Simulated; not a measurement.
Computed results, one entry a study.

### The 1T-SnSeTe bilayer (AA) between two gates

The cell holds 6 atoms: 2 Te, 2 Sn and 2 Se. Cell: a = 3.957 Å, b = 3.957 Å, c = 47.886 Å, α = 90.0°, β = 90.0°, γ = 120.0°. Regions: layer 1: 1T-SnSeTe, 3 atoms (1 Te, 1 Sn and 1 Se); layer 2: 1T-SnSeTe, 3 atoms (1 Te, 1 Sn and 1 Se). Vacuum lies along c.

```xyz
6
Lattice="3.9574 0.0000 0.0000 -1.9787 3.4272 0.0000 0.0000 0.0000 47.8860" Properties=species:S:1:pos:R:3
Te    1.9787    1.1424   19.1500
Sn    0.0000    0.0000   20.9811
Se    0.0000    2.2848   22.5609
Te    1.9787    1.1424   25.3273
Sn    0.0000    0.0000   27.1696
Se    0.0000    2.2848   28.7360
```

```yaml
method: plane-wave DFT, PBE-D3(BJ), built-in PAW (and 1 further level or step)
program: unnamed code
settings_of_one_run: cutoff 420 eV, 24×24×1 k-mesh, Fermi-Dirac occupations, smearing width 0.05 eV, 2 layers, stack 1T-SnSeTe bilayer (AA), gates two, opposite, displacement field 0, PAW set soft 2, distance from the layer to a gate 4 Å
cost: 8 runs, 18 min in all on 4 threads of Intel Xeon Platinum 8488C (Sapphire Rapids), shared host (the runs of this entry)
notes: The program’s warnings: xc potential rough in thin density. Spin-orbit coupling is left out, which matters for the bands of elements this heavy.
gap_with_uncharged_gates: none
electrostatic_distance_between_the_gates: 6.02 Å
geometric_distance_between_the_gates: 17.6 Å
gap_at_4p34_v_nm: none
```

The stack has no gap, with or without a field of 4.3 V/nm. The layers screen the field: the voltage is that of a vacuum gap 11.6 Å narrower than the real distance.

[Logs are printed without paths, hosts, clocks, repeated set-up lines and the standing remarks that a program may print on its own settings, such as how far it seeks lower states.]

[Hosts, paths, dates, database ids (printed as entryN), source tags and the programs' standing remarks are cut or masked in the printed files.]

[Maps of the electrostatic potential energy from the program leave out the sawtooth potential of an applied field or a dipole correction, so their vacuum need not be flat; planar profiles and work functions include it.]
